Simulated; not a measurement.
# Ba3EuAl16 (Eu on 25 % of the Ba sites, one arrangement): which shell does photoemission see at 150 and 1486.7 eV? (PBE)

The valence band of Ba3EuAl16 (Eu on 25 % of the Ba sites, one arrangement) mixes several shells. Work out by hand which one leads the spectrum's area at each photon energy.

Filled states come from the projected DOS of the program (PBE+U, plane waves); cross sections σ and asymmetry parameters β are those of free atoms in a Dirac–Hartree–Slater calculation. A shell's area is states × σ × angular factor, which is 1 + β·P₂(cos θ) for linear light, with θ = 10° from the polarisation and P₂ = 0.955.

**At 150 eV** (states counted from 29.4 eV below the zero; other shells add 0.21 to the products' sum of 10.6):

```
shell  filled states a cell  cross section (Mb an electron)     β  angular factor  product  share by hand (%)  share in the simulated spectrum (%)
Al 3s                 14.96                           0.028  2.00            2.91     1.22                 12                                   12
Al 3p                 37.33                          0.0183  1.59            2.52     1.72                 16                                   16
Ba 5s                  5.40                          0.0441  1.94            2.86     0.68                  6                                    6
Ba 5p                 16.72                          0.0294  0.34            1.33    0.652                  6                                    6
Eu 4f                  6.98                           0.615  0.44            1.42     6.08                 58                                   58
```

**At 1486.7 eV** (states counted from 29.4 eV below the zero; other shells add 0.03 to the products' sum of 0.162):

```
shell  filled states a cell  cross section (Mb an electron)     β  angular factor  product  share by hand (%)  share in the simulated spectrum (%)
Al 3s                 14.96                        0.000347  2.00            2.91   0.0151                  9                                   10
Al 3p                 37.33                        3.97e-05  0.93            1.89  0.00279                  2                                    2
Ba 5s                  5.40                         0.00143  1.98            2.89   0.0224                 14                                   12
Ba 5p                 16.72                         0.00137  1.73            2.65   0.0605                 37                                   38
Eu 4f                  6.98                         0.00225  1.05            2.01   0.0315                 19                                   20
```

Eu 4f leads at 150 eV and Ba 5p at 1486.7 eV. Between the two energies σ of Eu 4f changes by a factor 0.0037 and that of Ba 5p by 0.047, so their ratio moves 13-fold in favour of the second. The simulated spectrum uses the same rule on the energy-resolved DOS, so the two share columns agree within a few points.

Only crystals where the two columns agree within 4 points and the lead is clear are worked in this form. Free-atom cross sections ignore the solid's final states, no escape depth or background enters, and the count of states a shell hangs on the projection.

What the underlying runs cost (PBE+U, spin-polarised, Ba3EuAl16, 20 atoms, k-mesh 6×6×6, cutoff 420 eV), all on 8 threads of AMD EPYC 7B13 (Zen 3), shared host:

| run | wall time |
| --- | --- |
| relaxation of atoms | 2 min |
| SCF, states at listed k-points, fields at the nuclei and DOS | 95 s |

[Logs are printed without paths, hosts, clocks, repeated set-up lines and the standing remarks that a program may print on its own settings, such as how far it seeks lower states.]
